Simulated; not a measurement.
Computed results, one entry a study.

A hypothetical structure for Ba3V. It takes space group P6_3/mmc (No. 194, hexagonal). Conventional cell: a = 7.929 Å, b = 7.929 Å, c = 5.966 Å, α = 90.00°, β = 90.00°, γ = 120.00°. Nearest to Ba lie 4 V at 3.68 to 3.97 Å and 6 Ba at 3.73 to 3.84 Å. Nearest to V lie 12 Ba at 3.68 to 3.97 Å. Farther neighbours are not listed. The calculation used DFT, PBEsol, plane-wave PAW, files of the set soft_1, scalar-relativistic, ferromagnetic start, cell and ions relaxed at zero pressure; PAW set soft_1 (and 1 further level or step), with cutoff 420 eV, 4×4×5 k-mesh, Fermi-Dirac occupations, smearing width 0.05 eV, collinear spin, PAW set soft 1, starting moments 0 0 0 0 0 0 2 2 μB in one of its runs. The space group, relaxed is P6_3/mmc, the conventional cell is a = 7.929, b = 7.929, c = 5.966 Å; α = 90.0°, β = 90.0°, γ = 120.0° and the volume per atom is 40.60 Å³ (guess 45.46). The total moment is 8.30 μB in the cell of 8 atoms. It took 2 runs, 1.8 min in all on 4 threads of Arm Neoverse V2, shared host (the runs of this entry). Ba3V relaxes to P6_3/mmc with a = 7.929, b = 7.929 and c = 5.966 Å. The guessed volume was 12 % too large. The run is spin-polarised, with a total moment of 8.30 μB a cell (absolute 9.47). Bands cross the Fermi level, so it is a metal or semimetal at this level. Spin-orbit coupling is left out, which can matter for elements this heavy.

[Hosts, paths, dates, database ids (printed as entryN), source tags and the programs' standing remarks are cut or masked in the printed files.]
